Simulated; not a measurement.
Two G0W0 runs on InGaP2 (zincblende [001] superlattice) (Pmm2).

The structure was built from a prototype and need not be the compound's stable phase.

Symmetry: P-4m2, No. 115, tetragonal system. The conventional cell has a = 3.992 Å, b = 3.992 Å, c = 5.684 Å, α = 90.00°, β = 90.00°, γ = 90.00°. Nearest to Ga lie 4 P at 2.38 Å. Nearest to P lie 2 Ga at 2.38 Å and 2 In at 2.52 Å. Nearest to In lie 4 P at 2.52 Å. It derives from GaP. Farther neighbours are not listed. That group holds within 0.01 Å; judged at 0.001 Å it is Pmm2 (No. 25).

```yaml
crystal:
  lattice:
    - [3.99350, 0.00000, 0.00000]
    - [0.00000, 3.99127, 0.00000]
    - [0.00000, 0.00000, 5.68403]
  atoms:
    - { symbol: Ga, position: [0.00000, 0.00000, 0.11608] }
    - { symbol: P, position: [0.50000, 0.00000, 0.34461] }
    - { symbol: In, position: [0.50000, 0.50000, 0.61601] }
    - { symbol: P, position: [0.00000, 0.50000, 0.88706] }
```

The structure was relaxed with PBEsol. The runs that relaxed it are not among those shown.

The first (start PBEsol, 4×4×4 mesh, 175 empty bands, screening to 90 eV, PAW set soft_1 files; 4 threads of Arm Neoverse N1, shared host) gave, on its mesh: starting gap 0.89 eV, G0W0 gap 1.61 eV, RPA ε∞ (mean) 18.99, 2.4 min.

The second gave: starting gap 0.89 eV, G0W0 gap 1.65 eV, RPA ε∞ (mean) 19.67, 42 s.

Q: What was changed in the input? Choose among start, files, mesh, bands and cutoff, frequency model or another key.

Changed: empty bands from 175 to 44 and screening cutoff (eV) from 90.0 to 36. The starting gap stayed, which rules out the functional and points to the GW step. Other changes could give like numbers; this is the one that was made.

Limits: not at the basis limit; no spin-orbit coupling; coarse k mesh.

[Paths, hosts, dates, memory and timing lines, banners, echoed tables and standing remarks are left out of the program output.]

[Logs are printed without paths, hosts, clocks, repeated set-up lines and the standing remarks that a program may print on its own settings, such as how far it seeks lower states.]

[Runs of the session that timed out or met a known fault of the program may be left out.]

[Cells called generated may have been cut or substituted from an entry of the Crystallography Open Database or the Materials Project.]

[Hosts, paths, dates, database ids (printed as entryN), source tags and the programs' standing remarks are cut or masked in the printed files.]
